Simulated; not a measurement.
# Simulated STM of 2H-VS2, 2 layers, AA, part 2 of 3

Wanted: filled- and empty-state images of 2H-VS2, 2 layers, AA.

Plane-wave DFT, LDA, built-in PAW (the session's first sound run).

So far. Step 2 (Relaxation): The lattice constant a goes from 3.170 to 3.088 Å.

## Step 3: Band densities for the images

This step: plane-wave DFT, LDA, built-in PAW; Tersoff-Hamann images.

In the Tersoff-Hamann model the current follows the density of the states between the Fermi level and the bias, at the tip's place. That density is a faint tail, so the mesh is dense, empty bands are added and converged tightly, and narrow windows give the spectrum.

The cell differs from the one that the last finished run ended in (c 49.997 → 26.161 Å).

Input file input.yaml:

```yaml
crystal:
  lattice:
    - [3.0882853894, 0.0, 0.0]
    - [-1.5441426947, 2.6745336014, 0.0]
    - [0.0, 0.0, 26.1613675977]
  atoms:
    - { symbol: S, position: [0.3333333333, 0.6666666667, 0.3249065619] }
    - { symbol: V, position: [0.0, 0.0, 0.3814910623] }
    - { symbol: S, position: [0.3333333333, 0.6666666667, 0.437137956] }
    - { symbol: S, position: [0.3333333333, 0.6666666667, 0.562862044] }
    - { symbol: V, position: [0.0, 0.0, 0.6185089382] }
    - { symbol: S, position: [0.3333333333, 0.6666666667, 0.6750934381] }
kpoints:
  mp_grid: { grid: [24, 24, 1] }
hamiltonian:
  xc: lda
scf:
  occupations: { method: fermi_dirac, width: 0.05 }
  convergence: { dr2_threshold: 1.0e-09 }
  n_extra_bands: 13
efield:
  axis: 3
  dipole_correction: true
  ramp_position: 0.97
  ramp_width: 0.06
output:
  band_densities:
    - { e_range: [-1.2, 0] }
    - { e_range: [-2.0, 0] }
    - { e_range: [-2.8, 0] }
    - { e_range: [0, 1.2] }
    - { e_range: [0, 2.0] }
    - { e_range: [0, 2.8] }
    - { e_range: [-3.0, -2.8] }
    - { e_range: [-2.8, -2.6] }
    - { e_range: [-2.6, -2.4] }
    - { e_range: [-2.4, -2.2] }
    - { e_range: [-2.2, -2.0] }
    - { e_range: [-2.0, -1.8] }
    - { e_range: [-1.8, -1.6] }
    - { e_range: [-1.6, -1.4] }
    - { e_range: [-1.4, -1.2] }
    - { e_range: [-1.2, -1.0] }
    - { e_range: [-1.0, -0.8] }
    - { e_range: [-0.8, -0.6] }
    - { e_range: [-0.6, -0.4] }
    - { e_range: [-0.4, -0.2] }
    - { e_range: [-0.2, 0.0] }
    - { e_range: [0.0, 0.2] }
    - { e_range: [0.2, 0.4] }
    - { e_range: [0.4, 0.6] }
    - { e_range: [0.6, 0.8] }
    - { e_range: [0.8, 1.0] }
    - { e_range: [1.0, 1.2] }
    - { e_range: [1.2, 1.4] }
    - { e_range: [1.4, 1.6] }
    - { e_range: [1.6, 1.8] }
    - { e_range: [1.8, 2.0] }
    - { e_range: [2.0, 2.2] }
    - { e_range: [2.2, 2.4] }
    - { e_range: [2.4, 2.6] }
    - { e_range: [2.6, 2.8] }
    - { e_range: [2.8, 3.0] }
  band_residual_tolerance: 0.0001
  dos: { projected: true, e_range: [-5, 4] }
  write_potential: true
  write_density: true
  volumetric_format: npy
```

On the command line:

```bash
dft run input.yaml --threads 2 --pin off --max-ram 3072MiB --backend cpu --events-out ev --progress --plain --runs-dir out
```

Numbers of over 12 decimals in the logs are rounded to 6 here.

The log of the run:

```text
[...]
Crystal: 6 atoms, lattice volume = 216.086 Å³
Basis set: ecut = 420 eV, 4203 PW (Γ)
Bands: 38, of which v1, the nominal top of the filled ones, is band 25 counted from 1 (24 counted from 0)
Symmetry: 6 space group operations
k-points: 61 of 576 (time reversal used)
[...]
SCF iter   1: F=—  HF=-9204.692145 eV  |F-HF|=—  |Δ(HF+E_count)|=         —  Δρ=1.14e-2  dr2=6.27e-1  ethr=1.77e-3  p=0.000 e·Å  D=5.03e-10 V/Å  ΔV_dip=-0.00 eV  dr2_dipole=4.02e-7  V_vac-E_F(+/−)=6.38/6.38 eV  ⟨swp⟩=8.0  Hψ=11980  notcnv=0  defer=209
efield: sawtooth ramp at fractional position 0.9700 (set: `efield.ramp_position`, or a place that a band, a saddle search or an elastic batch's reference lends), width 0.0600; the density the first Hamiltonian is built on has a dipole p = 0.000 e·Å; the dipole correction subtracts the counter field D = 5.03e-10 V/Å, which shifts the + side's vacuum level by -0.00 eV against the − side's; the planar-averaged density in the ramp window peaks in size at 2.9e-5 e/Å³
[...]
SCF iter   2: F=—  HF=-9204.644795 eV  |F-HF|=—  |Δ(HF+E_count)|=   4.74e-2  Δρ=3.79e-3  dr2=1.91e-2  ethr=1.25e-3  p=-0.000 e·Å  D=-3.95e-6 V/Å  ΔV_dip=0.00 eV  dr2_dipole=1.06e-6  V_vac-E_F(+/−)=6.26/6.26 eV  ⟨swp⟩=2.0  Hψ=3304  notcnv=0  defer=242
[...]
SCF iter   9: F=-9204.642094 eV  HF=-9204.642094 eV  |F-HF|=1.61e-9  |Δ(HF+E_count)|=   1.57e-8  Δρ=5.84e-7  dr2=4.59e-10  ethr=2.00e-12  p=0.000 e·Å  D=2.83e-8 V/Å  ΔV_dip=-0.00 eV  dr2_dipole=2.37e-13  V_vac-E_F(+/−)=6.27/6.27 eV  ⟨swp⟩=18.7  Hψ=12247  notcnv=0
SCF 1 converged in 9 iterations: F = -9204.642094 eV  dr2 = 4.59e-10
[...]
SCF converged after 9 iterations
Free energy (F): -9204.642094 eV
[...]
Internal energy: -9204.593997 eV  (E = F + TS)
E sigma→0 (E₀):  -9204.618046 eV
Entropy (-TS):   -0.048097 eV (-8.016 meV/atom)
Fermi energy:    0.737746 eV
Dipole field:    D = -0.000001 V/Å  (p = -0.000001 e·Å, saw-weighted, corrected)
Work function:   Φ+ = 6.2736 eV   Φ− = 6.2736 eV
Levels:          The Fermi level and band energies are counted from a zero that moves with the ramp; work functions are not
[...]
--- Band table (eV; the first three rows and the last of 61) ---
  k-point 0: bands = [... 21 lower, -0.0864, -0.0717, -0.0717, 1.0802, 1.6285, 3.7054, 3.7054, 3.7672, ... 9 higher]
  k-point 1: bands = [... 21 lower, -0.1112, -0.0969, 0.0425, 1.0772, 1.6111, 3.6398, 3.7070, 3.7363, ... 9 higher]
  k-point 2: bands = [... 21 lower, -0.2224, -0.1371, 0.1720, 1.0627, 1.5524, 3.4796, 3.5596, 3.6527, ... 9 higher]
  k-point 60: bands = [... 21 lower, -2.2847, -0.9375, -0.3842, 1.1960, 1.2413, 2.3062, 2.3089, 3.3203, ... 9 higher]
--- Band densities, each state counted as filled ---
  window                                       electrons  max residual (eV)  cut levels
  e_range: [-1.2, 0]                            5.534722             7.4e-6           0
  e_range: [-2, 0]                             10.107639             7.4e-6           0
  e_range: [-2.8, 0]                           13.944444             7.4e-6           0
  e_range: [0, 1.2]                             1.937500             4.8e-5           0
  e_range: [0, 2]                               4.138889             4.8e-5           0
  e_range: [0, 2.8]                            10.750000             4.8e-5           0
  e_range: [-3, -2.8]                           0.979167             4.8e-6           0
  e_range: [-2.8, -2.6]                         1.020833             4.7e-6           0
  e_range: [-2.6, -2.4]                         1.145833             4.5e-6           0
  e_range: [-2.4, -2.2]                         0.958333             4.9e-6           0
  e_range: [-2.2, -2]                           0.711806             4.6e-6           0
  e_range: [-2, -1.8]                           0.659722             4.5e-6           0
  e_range: [-1.8, -1.6]                         1.392361             4.9e-6           0
  e_range: [-1.6, -1.4]                         1.354167             4.4e-6           0
  e_range: [-1.4, -1.2]                         1.166667             5.0e-6           0
  e_range: [-1.2, -1]                           1.125000             5.2e-6           0
  e_range: [-1, -0.8]                           1.378472             5.0e-6           0
  e_range: [-0.8, -0.6]                         0.427083             3.8e-6           0
  e_range: [-0.6, -0.4]                         0.635417             4.9e-6           0
  e_range: [-0.4, -0.2]                         0.604167             5.2e-6           0
  e_range: [-0.2, 0]                            1.364583             7.4e-6           0
  e_range: [0, 0.2]                             0.916667             4.3e-5           0
  e_range: [0.2, 0.4]                           0.670139             4.7e-5           0
  e_range: [0.4, 0.6]                           0.159722             4.8e-5           0
  e_range: [0.6, 0.8]                           0.125000             2.6e-5           0
  e_range: [0.8, 1]                             0.065972             2.2e-5           0
  e_range: [1, 1.2]                             0.000000                  -           0
  e_range: [1.2, 1.4]                           0.000000                  -           0
  e_range: [1.4, 1.6]                           0.013889             2.1e-5           0
  e_range: [1.6, 1.8]                           0.291667             2.4e-5           0
  e_range: [1.8, 2]                             1.895833             3.5e-5           0
  e_range: [2, 2.2]                             1.708333             3.5e-5           0
  e_range: [2.2, 2.4]                           1.979167             3.5e-5           0
  e_range: [2.4, 2.6]                           1.486111             3.5e-5           0
  e_range: [2.6, 2.8]                           1.437500             2.7e-5           0
  e_range: [2.8, 3]                             1.333333             2.7e-5           0
```

Wall time 63 s (2 threads of Arm Neoverse N1, shared host); peak memory 0.79 GiB.

The column dr2 measures how far the density is from self-consistency, as an energy; F and HF (Harris–Foulkes) agree once it is small.

This step gave:

* energy at zero smearing: -9204.6180 eV
* work function, upper face: 6.274 eV
* dipole along the normal: -7.19e-7 e·Å
* decay constant at -1.2 V: 1.437 Å⁻¹
* decay constant at -2 V: 1.469 Å⁻¹
* decay constant at -2.8 V: 1.480 Å⁻¹
* decay constant at +1.2 V: 1.254 Å⁻¹
* decay constant at +2 V: 1.264 Å⁻¹
* decay constant at +2.8 V: 1.152 Å⁻¹

Tip height over the top atom over a1 and a2. Constant current at the density 2.957e-06 e/Å^3, sample bias +1.2 V.

Values in Å, 12 rows by 16 columns, each cell a mean:
```
3.977 3.980 3.986 3.992 4.000 4.006 4.011 4.012 4.012 4.009 4.004 3.998 3.990 3.984 3.978 3.976
3.983 3.988 3.995 4.002 4.010 4.014 4.018 4.018 4.016 4.012 4.004 3.998 3.990 3.985 3.980 3.980
3.991 3.997 4.005 4.011 4.018 4.021 4.023 4.022 4.017 4.012 4.004 3.998 3.991 3.987 3.985 3.986
4.000 4.006 4.013 4.018 4.023 4.025 4.025 4.022 4.016 4.011 4.004 3.998 3.992 3.990 3.991 3.994
4.006 4.011 4.018 4.021 4.024 4.024 4.022 4.019 4.013 4.008 4.001 3.997 3.994 3.994 3.996 4.000
4.009 4.013 4.017 4.019 4.020 4.019 4.017 4.013 4.008 4.004 3.999 3.996 3.995 3.996 4.000 4.004
4.007 4.010 4.012 4.013 4.013 4.011 4.009 4.006 4.003 4.000 3.997 3.996 3.996 3.998 4.001 4.004
4.002 4.003 4.004 4.004 4.003 4.003 4.001 4.000 3.998 3.997 3.996 3.996 3.996 3.997 3.999 4.001
3.994 3.994 3.994 3.994 3.994 3.994 3.995 3.995 3.996 3.996 3.996 3.996 3.996 3.995 3.995 3.994
3.986 3.985 3.985 3.986 3.988 3.990 3.994 3.995 3.997 3.998 3.997 3.996 3.994 3.993 3.990 3.987
3.978 3.978 3.980 3.982 3.987 3.991 3.996 3.999 4.001 4.001 4.000 3.997 3.992 3.989 3.984 3.980
3.975 3.976 3.980 3.985 3.992 3.997 4.002 4.005 4.006 4.005 4.002 3.997 3.991 3.986 3.980 3.976
```
Columns: a1 from 0 to 0.958; rows upwards: a2 from 0 to 0.958.

Tip height over the top atom over a1 and a2. Constant current at the density 5.141e-06 e/Å^3, sample bias +2 V.

Ten even steps from '_' (3.979 Å) to '@' (4.018 Å):
```
____....::--==++****########****++==--::....____
__....::--==++**######%%######**++==--::....____
....::--==++**####%%%%%%%%####**++==--::........
::::--==++**##%%%%%%@@%%%%%%##**++==--::::......
::--==++**##%%%%@@@@@@@@%%%%##**++==--::::::::::
--==++**##%%%%@@@@@@@@@@%%%%##**++==----::::::--
==++**##%%%%@@@@@@@@@@@@%%%%##**++==------------
++**####%%@@@@@@@@@@@@@@%%####**++====------====
****##%%%%@@@@@@@@@@@@%%%%##****++============++
**####%%@@@@@@@@@@@@@@%%####**++++==========++++
**##%%%%%%@@@@@@@@%%%%%%##****++++========++++**
######%%%%%%%%%%%%%%######**++++++======++++++**
**######%%%%%%%%######******++++++++++++++++****
****##############******++++++++++++++++++++++**
********************++++++++++++++++++++++++++++
++++++++++++++++++++++++++++++++++++++++++++++++
==========================++++++++++++==========
----------------==========++++++++++==========--
::::::::::::------========++++++++========------
::......::::::----======++++++++++======----::::
..........::::----====++++++++++++====----::::..
______....::::--====++++++**++++++====--::::....
______....::----==++++********++++==----::....__
______..::::--==++******##******++==--::::..____
```
Columns: a1 from 0 to 0.958; rows upwards: a2 from 0 to 0.958.

Tip height over the top atom over a1 and a2. Constant current at the density 4.452e-04 e/Å^3, sample bias -1.2 V.

Ten even steps from '_' (2.13 Å) to '@' (2.71 Å):
```
____..--==++++**################**++++==--..____
....--==++****####%%%%%%%%%%####****++==--....__
::--==++****##%%%%%%%%%%%%%%%%##****++==--::....
--==++****##%%%%@@@@@@@@@@%%%%##****++==--::::::
==++****##%%%%@@@@@@@@@@@@%%%%##****++==--::::--
==++**##%%%%@@@@@@@@@@@@@@%%%%##**++====------==
++**##%%%%@@@@@@@@@@@@@@@@%%%%##**++====----====
**####%%@@@@@@@@@@@@@@@@@@%%####**++====--====++
**##%%%%@@@@@@@@@@@@@@@@%%%%##**++++========++++
####%%%%@@@@@@@@@@@@@@%%%%####**++==========++**
####%%%%@@@@@@@@@@@@%%%%####**++++========++++**
####%%%%@@@@@@@@@@%%%%####**++++==========++++**
####%%%%%%%%%%%%%%%%####****++====----====++****
######%%%%%%%%%%######**++++====------====++++**
**################****++++====--------====++++**
******************++++++====----------====++++++
++++********++++++++======------------======++++
==++++++++++==============----------============
================================================
------------------======================--------
::....::::::----======++++++++++++======----::::
..__....::::--====++++++++**++++++++====--::::..
______..::--====++++************++++====--::..__
____..::--====++****##########****++====--::..__
```
Columns: a1 from 0 to 0.958; rows upwards: a2 from 0 to 0.958.

Tip height over the top atom over a1 and a2. Constant current at the density 7.586e-06 e/Å^3, sample bias -2 V.

Ten even steps from '_' (3.92 Å) to '@' (4.08 Å):
```
______..::--==++++************++++==--::..______
____..::--==++****##########****++==--::..______
....::--==++**####%%%%%%%%####**++==--::....____
..::--==++**####%%%%%%%%%%####**++==--::........
::--==++**##%%%%@@@@@@@@%%%%##**++==--::::....::
--==++**##%%%%@@@@@@@@@@%%%%##**++==--::::::::::
==++**####%%@@@@@@@@@@@@%%####**++==--::::::::--
==++**##%%@@@@@@@@@@@@@@%%##**++====--::::::--==
++**##%%%%@@@@@@@@@@@@%%%%##**++==------------==
++**##%%%%@@@@@@@@@@%%%%##**++++==----------==++
****##%%%%@@@@@@@@%%%%##****++==------------==++
****##%%%%%%%%%%%%%%##****++====----------====++
****######%%%%######****++====------------====++
++****##########****++++====--------------====++
++++************++++++====----------------====++
==++++++++++++++======----------::----------====
==================----------------------------==
------------------------------------------------
::::::::::::::::::------------------------::::::
..........::::::::----------------------::::::::
..____......::::::------========------::::::....
________....::::----==============----::::....__
________..::::--====++++++++++++====--::::..____
______....::--====++++******++++====--::....____
```
Columns: a1 from 0 to 0.958; rows upwards: a2 from 0 to 0.958.

Density over a1 and a2. Constant height 4 Å over the top atom, sample bias +2.8 V.

Ten even steps from '0' (2.97 × 1e-5 e/Å³) to '9' (3.11 × 1e-5 e/Å³):
```
000112334444444433211000
001122333444443332211000
011122233333333222111000
112222222222222222211111
222222222222222222222222
333222222222222233333333
333322221122223333333333
443322211122233444444444
544322211222344555555555
544322222223445566666665
544322222234456677777766
544322222344567788888776
544322223445678889988876
543322233456788999998876
543222234556789999998765
433222334567889999988765
332222334567899999987654
322122334567899999876543
211112334567889988765433
111112334567888887654332
000012334567788776543321
000012334566777665433210
000012334556666554332100
000012334555555543321000
```
Columns: a1 from 0 to 0.958; rows upwards: a2 from 0 to 0.958.

Table of local density of states 4 A over the top atom by energy, zero at the Fermi level; values in e/(Å³ eV):

```csv
energy (eV),mean over the cell,over S (atom 6),over V (atom 5)
-2.90,6.3e-7,7.0e-7,7.0e-7
-2.70,1.1e-6,1.3e-6,1.2e-6
-2.50,1.7e-6,1.8e-6,1.7e-6
-2.30,1.8e-6,2.0e-6,1.7e-6
-2.10,2.2e-6,2.4e-6,2.2e-6
-1.90,7.4e-7,7.9e-7,7.2e-7
-1.70,1.7e-6,2.7e-6,1.1e-6
-1.50,2.3e-6,3.7e-6,1.5e-6
-1.30,3.3e-6,4.5e-6,2.5e-6
-1.10,3.7e-6,5.0e-6,2.8e-6
-0.90,4.9e-6,7.0e-6,3.4e-6
-0.70,4.1e-6,5.2e-6,3.4e-6
-0.50,1.5e-5,1.7e-5,1.4e-5
-0.30,8.9e-7,1.3e-6,5.1e-7
-0.10,1.4e-6,1.8e-6,9.7e-7
0.10,3.2e-6,3.6e-6,2.8e-6
0.30,8.9e-6,9.4e-6,8.5e-6
0.50,2.0e-7,2.2e-7,1.7e-7
0.70,1.1e-6,1.2e-6,1.0e-6
0.90,1.4e-6,1.4e-6,1.3e-6
1.10,0,0,0
1.30,0,0,0
1.50,2.2e-10,7.7e-16,6.2e-10
1.70,5.4e-8,6.8e-8,6.7e-8
1.90,1.1e-5,1.1e-5,1.0e-5
2.10,1.6e-5,1.5e-5,1.6e-5
2.30,3.5e-5,3.4e-5,3.5e-5
2.50,5.2e-5,5.1e-5,5.2e-5
2.70,2.3e-5,2.2e-5,2.2e-5
2.90,1.9e-5,1.8e-5,1.8e-5
```

States from 0 to 2.8 eV. Planar mean of the window's density against height over the top atom:

```
height over the top atom (Å)  planar mean of the window's density (e/Å³)
                        1.50                                     0.00777
                        1.75                                     0.00465
                        2.00                                     0.00274
                        2.25                                     0.00160
                        2.50                                      9.3e-4
                        2.75                                      5.3e-4
                        3.00                                      3.0e-4
                        3.25                                      1.7e-4
                        3.50                                      9.6e-5
                        3.75                                      5.4e-5
                        4.00                                      3.0e-5
                        4.25                                      1.7e-5
                        4.50                                      9.6e-6
                        4.75                                      5.4e-6
                        5.00                                      3.0e-6
                        5.25                                      1.7e-6
                        5.50                                      9.7e-7
                        5.75                                      5.5e-7
                        6.00                                      3.1e-7
                        6.25                                      1.8e-7
                        6.50                                      1.0e-7
                        6.75                                      5.9e-8
                        7.00                                      3.4e-8
```

Projected DOS per atom over height of the atomic layer and energy from the Fermi level. Layers: S V S S V S from below.

Ten even steps from '0' (0.00 states/eV) to '9' (3.89 states/eV), each cell a mean:
```
131131
121121
141141
151151
191191
030030
000000
000000
010010
050050
020020
101101
312213
322223
111111
122221
212212
111111
212212
112211
101101
212212
```
Columns: height of the atomic layer (Å) from 8.5 to 17.7 (not evenly spaced); rows upwards: energy from the Fermi level (eV) from -4.97 to 3.92.

Band density in the ca plane at fractional y = 0.667, with atoms of S within 0.2 Å of it.

Ten steps, logarithmic in the rise over the least value, from '0' (0.00 Å⁻³) to '9' (0.24 Å⁻³), each cell a mean:
```
00000000000000012334556787654432112344567876
00000000000000012233456787554332112334557876
00000000000000013466676676666654224566666766
00000000000000124788887656788886336888876567
00000000000000135899688536886997447996886358
00000000000000135899588536885997447995886358
00000000000000135788887656788986336898876567
00000000000000123566777666666664224666666667
```
Columns run along c (16.0 Å, from fractional 0.05 to 0.66 of the cell), rows up along a (3.1 Å). Atoms in or near the plane, at fractional coordinates: S at (0.32, 0.33), S at (0.44, 0.33), S at (0.56, 0.33).

[end of part 2 of 3]

[Logs are printed without paths, hosts, clocks, repeated set-up lines and the standing remarks that a program may print on its own settings, such as how far it seeks lower states.]

[Hosts, paths, dates, database ids (printed as entryN), source tags and the programs' standing remarks are cut or masked in the printed files.]
